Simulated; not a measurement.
# GaH3 (model cell, started as ReO3 type): following an unstable mode, part 2 of 3

Wanted: the energy along a soft mode of GaH3 (model cell, started as ReO3 type) and the structure at the end.

DFT LDA, scalar-relativistic, plane waves, PAW.

So far, highest frequency on the path or at a solved wavevector (cm⁻¹): step 2 (response at finite wavevector) 1836. Also lowest frequency on the path (cm⁻¹): step 2 -121.

The structure was built from a prototype and need not be the compound's stable phase.

## (6) Relaxation from the frozen mode

Starting from the lowest point found, all atoms and the cell are let go, so that strain and other modes of the same symmetry can join in.

Input file input.yaml:

```yaml
crystal:
  lattice:
    - [3.4375096482, 3.4375096482, 0.0]
    - [3.4375096482, 0.0, 3.4375096482]
    - [3.4375096482, 0.0, -3.4375096482]
  atoms:
    - { symbol: Ga, position: [0.0, 0.0, 0.0] }
    - { symbol: Ga, position: [0.0, 0.5, 0.5] }
    - { symbol: H, position: [0.0, 0.7356007751, 0.7643992249] }
    - { symbol: H, position: [0.0, 0.2643992249, 0.2356007751] }
    - { symbol: H, position: [0.5, 0.7356007751, 0.7643992249] }
    - { symbol: H, position: [0.5, 0.2643992249, 0.2356007751] }
    - { symbol: H, position: [-0.0287984499, 0.7787984499, 0.2787984499] }
    - { symbol: H, position: [0.0287984499, 0.2212015501, 0.7212015501] }
kpoints:
  mp_grid: { grid: [10, 10, 10] }
hamiltonian:
  xc: lda
scf:
  occupations: { method: methfessel_paxton, width: 0.15 }
output:
  forces: true
  stress: true
  eigenvalues: true
  write_density: true
  write_potential: true
  elf: true
  volumetric_format: npy
relax:
  adjacent_minimum: "off"
  f_tol: 0.002
  max_steps: 120
  cell: { stress_tol: 0.03 }
```

Command:

```bash
$ dft run input.yaml --threads 4 --pin off --max-ram 7168MiB --backend cpu --events-out ev --progress --plain --runs-dir out
```

Numbers of over 12 decimals in the logs are rounded to 6 here.

The program printed:

```text
[...]
Crystal: 8 atoms, lattice volume = 81.238 Å³
Basis set: ecut = 420 eV, 1591 PW (Γ)
Bands: 24, of which v1, the nominal top of the filled ones, is band 16 counted from 1 (15 counted from 0)
Symmetry: 8 space group operations
[...]
k-points: 171 of 1000
[...]
SCF iter   1: F=—  HF=-7505.803370 eV  |F-HF|=—  |Δ(HF+E_count)|=         —  Δρ=1.61e-2  dr2=1.23e-1  ethr=1.77e-3  ⟨swp⟩=5.2  Hψ=17540  notcnv=0  defer=27
[...]
SCF iter   7: F=-7505.761436 eV  HF=-7505.761436 eV  |F-HF|=1.54e-8  |Δ(HF+E_count)|=   1.74e-6  S|Δr|=    0.00e0  Δρ=6.96e-6  dr2=2.16e-8  ethr=3.13e-10  ⟨swp⟩=11.0  Hψ=28049  notcnv=0
SCF 1 converged in 7 iterations: F = -7505.761436 eV  dr2 = 2.16e-8
[...]
relax step   1: F+E_penalty+E_count = -7505.76143555 eV  Δ(F+E_penalty+E_count) = +0.000e0 eV  max|allowed force component| = 1.291e-3 eV/Å  Δτ_max = 0.0000 Å  P = -0.468 GPa  Ω = 81.238 Å³  (7 SCF iters, dr2 threshold 1.00e-7 eV, accepted)
Crystal: 8 atoms, lattice volume = 80.729 Å³
[...]
SCF iter   5: F=-7505.762896 eV  HF=-7505.762896 eV  |F-HF|=7.93e-8  |Δ(HF+E_count)|=   1.21e-6  S|Δr|=    0.00e0  Δρ=1.51e-5  dr2=3.58e-7  ethr=2.50e-9  ⟨swp⟩=6.5  Hψ=22654  notcnv=0
SCF 2 converged in 5 iterations: F = -7505.762896 eV  dr2 = 3.58e-7
relax step   2: F+E_penalty+E_count = -7505.76289585 eV  Δ(F+E_penalty+E_count) = -1.460e-3 eV  max|allowed force component| = 2.965e-3 eV/Å  Δτ_max = 0.0027 Å  P = -0.090 GPa  Ω = 80.729 Å³  energy of the carried Pulay correction = +4.401e-4 eV  (5 SCF iters, dr2 threshold 8.00e-7 eV, accepted)
Crystal: 8 atoms, lattice volume = 80.552 Å³
Basis set: ecut = 420 eV, 1563 PW (Γ)
[...]
SCF iter   6: F=-7505.763210 eV  HF=-7505.763210 eV  |F-HF|=4.33e-9  |Δ(HF+E_count)|=   3.21e-8  S|Δr|=    0.00e0  Δρ=2.36e-6  dr2=6.65e-9  ethr=1.63e-10  ⟨swp⟩=7.0  Hψ=18954  notcnv=0
SCF 3 converged in 6 iterations: F = -7505.763210 eV  dr2 = 6.65e-9
[...]
relax step   3: F+E_penalty+E_count = -7505.76321011 eV  Δ(F+E_penalty+E_count) = -3.143e-4 eV  max|allowed force component| = 3.932e-3 eV/Å  Δτ_max = 0.0058 Å  P = +0.019 GPa  Ω = 80.552 Å³  energy of the carried Pulay correction = +5.945e-4 eV  (6 SCF iters, dr2 threshold 5.21e-8 eV, accepted)
[... from here on, the SCF cycles and remarks between the steps are left out ...]
relax step   4: F+E_penalty+E_count = -7505.76536545 eV  Δ(F+E_penalty+E_count) = -2.155e-3 eV  max|allowed force component| = 4.662e-3 eV/Å  Δτ_max = 0.0692 Å  P = -0.028 GPa  Ω = 80.022 Å³  energy of the carried Pulay correction = +1.056e-3 eV  (8 SCF iters, dr2 threshold 9.66e-10 eV, accepted)
relax step   5: F+E_penalty+E_count = -7505.76669035 eV  Δ(F+E_penalty+E_count) = -1.325e-3 eV  max|allowed force component| = 7.517e-3 eV/Å  Δτ_max = 0.0308 Å  P = +0.062 GPa  Ω = 79.564 Å³  energy of the carried Pulay correction = +1.458e-3 eV  (8 SCF iters, dr2 threshold 2.74e-9 eV, accepted)
relax step   6: F+E_penalty+E_count = -7505.76827702 eV  Δ(F+E_penalty+E_count) = -1.587e-3 eV  max|allowed force component| = 8.498e-3 eV/Å  Δτ_max = 0.0335 Å  P = +0.048 GPa  Ω = 79.153 Å³  energy of the carried Pulay correction = +1.821e-3 eV  (6 SCF iters, dr2 threshold 3.32e-8 eV, accepted)
relax step   7: F+E_penalty+E_count = -7505.78178383 eV  Δ(F+E_penalty+E_count) = -1.351e-2 eV  max|allowed force component| = 2.000e-2 eV/Å  Δτ_max = 0.1541 Å  P = -0.692 GPa  Ω = 77.331 Å³  energy of the carried Pulay correction = +3.451e-3 eV  (7 SCF iters, dr2 threshold 3.36e-8 eV, accepted)
relax step   8: F+E_penalty+E_count = -7505.81032852 eV  Δ(F+E_penalty+E_count) = -2.854e-2 eV  max|allowed force component| = 2.940e-2 eV/Å  Δτ_max = 0.1048 Å  P = -0.935 GPa  Ω = 74.941 Å³  energy of the carried Pulay correction = +5.647e-3 eV  (7 SCF iters, dr2 threshold 8.00e-7 eV, accepted)
relax step   9: F+E_penalty+E_count = -7505.84186481 eV  Δ(F+E_penalty+E_count) = -3.154e-2 eV  max|allowed force component| = 8.996e-2 eV/Å  Δτ_max = 0.1947 Å  P = -0.961 GPa  Ω = 70.150 Å³  energy of the carried Pulay correction = +1.026e-2 eV  (8 SCF iters, dr2 threshold 8.00e-7 eV, accepted)
relax step  10: F+E_penalty+E_count = -7505.84976738 eV  Δ(F+E_penalty+E_count) = -7.903e-3 eV  max|allowed force component| = 3.003e-2 eV/Å  Δτ_max = 0.0655 Å  P = -0.136 GPa  Ω = 70.912 Å³  energy of the carried Pulay correction = +9.502e-3 eV  (6 SCF iters, dr2 threshold 8.00e-7 eV, accepted)
relax step  11: F+E_penalty+E_count = -7505.85324617 eV  Δ(F+E_penalty+E_count) = -3.479e-3 eV  max|allowed force component| = 3.310e-3 eV/Å  Δτ_max = 0.0423 Å  P = +0.028 GPa  Ω = 69.939 Å³  energy of the carried Pulay correction = +1.046e-2 eV  (6 SCF iters, dr2 threshold 1.75e-7 eV, accepted)
relax step  12: F+E_penalty+E_count = -7505.85327513 eV  Δ(F+E_penalty+E_count) = -2.896e-5 eV  max|allowed force component| = 2.441e-4 eV/Å  Δτ_max = 0.0018 Å  P = -0.004 GPa  Ω = 69.929 Å³  energy of the carried Pulay correction = +1.047e-2 eV  (5 SCF iters, dr2 threshold 5.65e-9 eV, accepted)
relax step  13: F+E_penalty+E_count = -7505.84648171 eV  Δ(F+E_penalty+E_count) = +6.793e-3 eV  max|allowed force component| = 1.411e-4 eV/Å  Δτ_max = 0.0000 Å  P = -0.088 GPa  Ω = 69.929 Å³  stress off target by 1.17e-1 GPa  SCF on the basis re-selected at this cell (its energy is not comparable with the rows above)  (7 SCF iters)
relax step  14: F+E_penalty+E_count = -7505.84676598 eV  Δ(F+E_penalty+E_count) = -2.843e-4 eV  max|allowed force component| = 1.522e-3 eV/Å  Δτ_max = 0.0058 Å  P = +0.032 GPa  Ω = 69.702 Å³  energy of the carried Pulay correction = +2.241e-4 eV  (5 SCF iters, dr2 threshold 3.40e-8 eV, accepted)
relax step  15: F+E_penalty+E_count = -7505.84674015 eV  Δ(F+E_penalty+E_count) = +2.583e-5 eV  max|allowed force component| = 1.360e-4 eV/Å  Δτ_max = 0.0007 Å  P = +0.001 GPa  Ω = 69.734 Å³  energy of the carried Pulay correction = +1.925e-4 eV  (5 SCF iters, dr2 threshold 5.11e-9 eV, accepted)
[...]
SCF iter   5: F=-7505.846536 eV  HF=-7505.846536 eV  |F-HF|=0.00e0  |Δ(HF+E_count)|=  3.82e-11  S|Δr|=    0.00e0  Δρ=1.15e-7  dr2=1.58e-11  ethr=1.00e-12  ⟨swp⟩=4.4  Hψ=17069  notcnv=0
SCF 16 converged in 5 iterations: F = -7505.846536 eV  dr2 = 1.58e-11
relax step  16: F+E_penalty+E_count = -7505.84653587 eV  Δ(F+E_penalty+E_count) = +2.043e-4 eV  max|allowed force component| = 1.420e-4 eV/Å  Δτ_max = 0.0000 Å  P = +0.000 GPa  Ω = 69.734 Å³  stress off target by 3.86e-3 GPa  SCF on the basis re-selected at this cell (its energy is not comparable with the rows above)  (5 SCF iters)
[...]
SCF converged after 5 iterations
[...]
Free energy (F): -7505.846536 eV
[...]
Internal energy: -7505.846372 eV  (E = F + TS)
E sigma→0 (E₀):  -7505.846495 eV
Entropy (-TS):   -0.000164 eV (-0.020 meV/atom)
Fermi energy:    4.091489 eV
[...]
--- Forces (eV/Å), atoms counted from 1 ---
  atom   1  Ga    -0.00000000     0.00000000    -0.00000000
  atom   2  Ga    -0.00000000     0.00000000     0.00000000
  atom   3  H     -0.00000000     0.00000000     0.00014199
  atom   4  H      0.00000000     0.00000000    -0.00014199
  atom   5  H     -0.00000000     0.00000000     0.00014199
  atom   6  H      0.00000000     0.00000000    -0.00014199
  atom   7  H      0.00009758    -0.00009758     0.00000000
  atom   8  H     -0.00009758     0.00009758    -0.00000000
  max |Σ_I F_I| component: 1.08e-19 eV/Å
--- Stress (GPa, compression-positive) ---
        0.001070       0.002793      -0.000000
        0.002793       0.001070       0.000000
       -0.000000       0.000000      -0.001295
  P = ⅓ Tr σ = 0.0003 GPa (0.003 kbar)
--- Band table (eV; the first three rows and the last of 171) ---
  k-point 0: bands = [... 12 lower, 0.3704, 0.5728, 1.9361, 3.5567, 3.7708, 7.5709, 8.2973, 8.6384, ... 4 higher]
  k-point 1: bands = [... 12 lower, 0.1081, 0.4779, 2.5440, 3.3950, 3.5615, 7.4031, 8.2453, 8.5243, ... 4 higher]
  k-point 2: bands = [... 12 lower, 0.2020, 0.5576, 2.9170, 2.9681, 3.5579, 6.8141, 8.4681, 8.6645, ... 4 higher]
  k-point 170: bands = [... 12 lower, -1.6362, -1.1531, 1.5962, 2.8697, 7.8435, 8.4685, 9.8200, 10.3794, ... 4 higher]
--- Relaxed structure (14 steps of the walk, 14 accepted, 2 SCFs on fresh bases) ---
  F+E_penalty+E_count = -7505.84653587 eV   max|allowed force component| = 1.420e-4 eV/Å   (the final SCF, on the basis selected at the relaxed cell)
  cell:  # Å, volume = 69.7340 Å³
    - [3.431464, 3.431464, 0.0]
    - [3.291631, 0.139833, 3.223865]
    - [3.291631, 0.139833, -3.223865]
  atoms:
    - { symbol: Ga, position: [-1.103911840854417e-19, -6.308067662025207e-19, -1.261613532405037e-19] }
    - { symbol: Ga, position: [-6.938893903907228e-18, 0.500000, 0.500000] }
    - { symbol: H, position: [1.3877787807814457e-17, 0.671143, 0.828857] }
    - { symbol: H, position: [-3.469446951953614e-18, 0.328857, 0.171143] }
    - { symbol: H, position: [0.500000, 0.671143, 0.828857] }
    - { symbol: H, position: [0.500000, 0.328857, 0.171143] }
    - { symbol: H, position: [-0.148749, 0.898749, 0.398749] }
    - { symbol: H, position: [0.148749, 0.101251, 0.601251] }
```

Elapsed: 72 s, on 4 threads of Arm Neoverse V2, shared host; peak memory 0.58 GiB; 4.7 min of CPU time.

Relaxation path:

| step | energy less that of the first step (eV) | largest force component (eV/Å) | pressure (GPa) | volume (Å³) |
| --- | --- | --- | --- | --- |
| 1 | 0.0000 | 0.0013 | -0.47 | 81.24 |
| 2 | -0.0015 | 0.0030 | -0.09 | 80.73 |
| 3 | -0.0018 | 0.0039 | 0.02 | 80.55 |
| 4 | -0.0039 | 0.0047 | -0.03 | 80.02 |
| 5 | -0.0053 | 0.0075 | 0.06 | 79.56 |
| 6 | -0.0068 | 0.0085 | 0.05 | 79.15 |
| 7 | -0.0203 | 0.0200 | -0.69 | 77.33 |
| 8 | -0.0489 | 0.0294 | -0.94 | 74.94 |
| 9 | -0.0804 | 0.0900 | -0.96 | 70.15 |
| 10 | -0.0883 | 0.0300 | -0.14 | 70.91 |
| 11 | -0.0918 | 0.0033 | 0.03 | 69.94 |
| 12 | -0.0918 | 0.0002 | 0.00 | 69.93 |
| 13* | -0.0850 | 0.0001 | -0.09 | 69.93 |
| 14 | -0.0853 | 0.0015 | 0.03 | 69.70 |
| 15 | -0.0853 | 0.0001 | 0.00 | 69.73 |
| 16* | -0.0851 | 0.0001 | 0.00 | 69.73 |

Relaxation steps marked * repeat the geometry before them on a plane-wave basis chosen anew for their cell, so energy and pressure can jump there.

Forces are held to the 8 operations that the run works with; a distortion that breaks them can't arise in this run.

| conventional cell, symmetrised | before | after | change |
| --- | --- | --- | --- |
| a (Å) | 4.861 | 4.853 | -0.2 % |
| b (Å) | 6.875 | 6.448 | -6.2 % |
| c (Å) | 4.861 | 4.457 | -8.3 % |
| volume (Å³/atom) | 10.15 | 8.72 | -14.2 % |

The atoms that moved most (Å, as changes of fractional coordinates times the final cell):

| atom | dx | dy | dz | length |
| --- | --- | --- | --- | --- |
| H8 | -0.378 | 0.378 | 0.000 | 0.535 |
| H7 | 0.378 | -0.378 | 0.000 | 0.535 |
| H3 | 0.000 | 0.000 | -0.416 | 0.416 |
| H5 | 0.000 | 0.000 | -0.416 | 0.416 |
| H4 | 0.000 | 0.000 | 0.416 | 0.416 |
| H6 | 0.000 | 0.000 | 0.416 | 0.416 |

Numbers from this step:

```yaml
pressure: 2.82e-4 GPa
volume_per_atom: 8.717 Å³
```

Electrostatic potential energy in the bc plane of the conventional cell at fractional x = 0.000, with atoms of Ga and H within 0.2 Å of it. With pseudopotentials it is smooth inside the atoms' cores, unlike the true potential.

Values in eV, 7 rows by 16 columns, each cell a mean:
```
-19 -17  -3   5   6   2 -12 -19 -19 -17  -5  -8 -12  -3 -13 -19
 -3   1   5   7   8   6   3  -2  -3   1   4  -3  -8   3   3  -2
  7   8   8   9   9   8   8   8   7   8   8   8   8   8   8   8
  8   9   9   9   9   9   9   8   8   9   9   9   9   9   9   8
  7   7   8   7   7   8   7   7   7   7   8   8   9   8   7   7
 -9  -4   2  -9 -14   0   0  -7  -9  -4   4   7   7   6   0  -7
-18 -18  -6  -4  -6  -2 -15 -19 -18 -18  -6   4   5   0 -15 -19
```
Columns run along b (6.4 Å; values clipped at the 3rd and 97th percentile), rows up along c (4.5 Å), edges of the conventional cell, whose origin can differ from the input's. Atoms in or near the plane, at fractional coordinates: Ga at (0.00, 0.00), Ga at (0.50, 0.00), H at (0.25, 0.15), H at (0.75, 0.85).

Valence density in the bc plane of the conventional cell at fractional x = 0.000, with atoms of Ga and H within 0.2 Å of it. It is the smooth field of the valence electrons, not physical close to the nuclei.

Values in e/Å³, 7 rows by 16 columns, each cell a mean:
```
12  2  0  0  0  0  1  7 12  2  1  1  1  1  1  7
 0  0  0  0  0  0  0  0  0  0  0  1  1  0  0  0
 0  0  0  0  0  0  0  0  0  0  0  0  0  0  0  0
 0  0  0  0  0  0  0  0  0  0  0  0  0  0  0  0
 0  0  0  0  0  0  0  0  0  0  0  0  0  0  0  0
 1  0  0  1  1  0  0  1  1  0  0  0  0  0  0  1
22  4  1  1  1  1  1 13 22  4  0  0  0  0  1 13
```
Columns run along b (6.4 Å), rows up along c (4.5 Å), edges of the conventional cell, whose origin can differ from the input's. Atoms in or near the plane, at fractional coordinates: Ga at (0.00, 0.00), Ga at (0.50, 0.00), H at (0.25, 0.15), H at (0.75, 0.85).

ELF in the bc plane of the conventional cell at fractional x = 0.000, with atoms of Ga and H within 0.2 Å of it. It is the smooth field of the valence electrons, not physical close to the nuclei.

Ten even steps from '0' (0.01) to '9' (1.00), each cell a mean:
```
012343210013798410
122111221124899621
222100122224999732
121000112112698411
000000000000132100
000000000000000000
000000000000000000
101465200110000011
224899622221000122
224999732222100122
013899521012212221
102687310102465210
```
Columns run along b (6.4 Å), rows up along c (4.5 Å), edges of the conventional cell, whose origin can differ from the input's. Atoms in or near the plane, at fractional coordinates: Ga at (0.00, 0.00), Ga at (0.50, 0.00), H at (0.25, 0.15), H at (0.75, 0.85).

The distorted start has space group Imma; the relaxation ends in Imma.

## (7) The new phase in its own primitive cell

The relaxed structure is symmetrised, reduced to its primitive cell and relaxed tightly, as its phonons need.

Input file input.yaml:

```yaml
crystal:
  lattice:
    - [-2.4264112644, 3.2238646022, 2.2286574784]
    - [2.4264112644, -3.2238646022, 2.2286574784]
    - [2.4264112644, 3.2238646022, -2.2286574784]
  atoms:
    - { symbol: Ga, position: [0.0, 0.0, 0.0] }
    - { symbol: Ga, position: [0.5, 0.0, 0.5] }
    - { symbol: H, position: [0.8288568012, 0.0, 0.3288568012] }
    - { symbol: H, position: [0.1711431988, 0.0, 0.6711431988] }
    - { symbol: H, position: [0.8288568012, 0.5, 0.8288568012] }
    - { symbol: H, position: [0.1711431988, 0.5, 0.1711431988] }
    - { symbol: H, position: [0.3987486345, 0.1487486345, 0.25] }
    - { symbol: H, position: [0.6012513655, 0.8512513655, 0.75] }
kpoints:
  mp_grid: { grid: [10, 10, 10] }
hamiltonian:
  xc: lda
scf:
  occupations: { method: methfessel_paxton, width: 0.15 }
output:
  forces: true
  stress: true
  eigenvalues: true
relax:
  adjacent_minimum: "off"
  f_tol: 0.001
  max_steps: 60
  cell: { stress_tol: 0.01 }
```

The program printed:

```text
[...]
Crystal: 8 atoms, lattice volume = 69.734 Å³
Basis set: ecut = 420 eV, 1349 PW (Γ)
Bands: 24, of which v1, the nominal top of the filled ones, is band 16 counted from 1 (15 counted from 0)
Symmetry: 8 space group operations
[...]
k-points: 171 of 1000
[...]
atoms:
    - { symbol: Ga, position: [0.0, 0.0, 0.0] }
    - { symbol: Ga, position: [0.5, 0.0, 0.5] }
    - { symbol: H, position: [0.8288568012, 0.0, 0.328857] }
    - { symbol: H, position: [0.1711431988, -2.7755575615628914e-17, 0.6711431988] }
    - { symbol: H, position: [0.828857, 0.5, 0.828857] }
    - { symbol: H, position: [0.1711431988, 0.5, 0.1711431988] }
    - { symbol: H, position: [0.3987486345, 0.1487486345, 0.25] }
    - { symbol: H, position: [0.6012513655, 0.8512513655, 0.75] }
[key lines of the parts left out:]
SCF converged after 6 iterations
Free energy (F): -7505.846536 eV
Fermi energy:    4.091488 eV
P = ⅓ Tr σ = 0.0003 GPa (0.003 kbar)
```

The job ended after 7.3 s (4 threads; peak memory 0.53 GiB).

Little changed from the start: no atom moved by 0.005 Å and no cell edge by 0.1 %.

Numbers from this step:

* pressure: 2.80e-4 GPa

The largest force component left is 0.14 meV/Å and the pressure is 0.000 GPa, within the tolerances set. The cell now holds 8.72 Å³/atom.

(Continued in part 3 of 3.)

[Logs are printed without paths, hosts, clocks, repeated set-up lines and the standing remarks that a program may print on its own settings, such as how far it seeks lower states.]

[Hosts, paths, dates, database ids (printed as entryN), source tags and the programs' standing remarks are cut or masked in the printed files.]
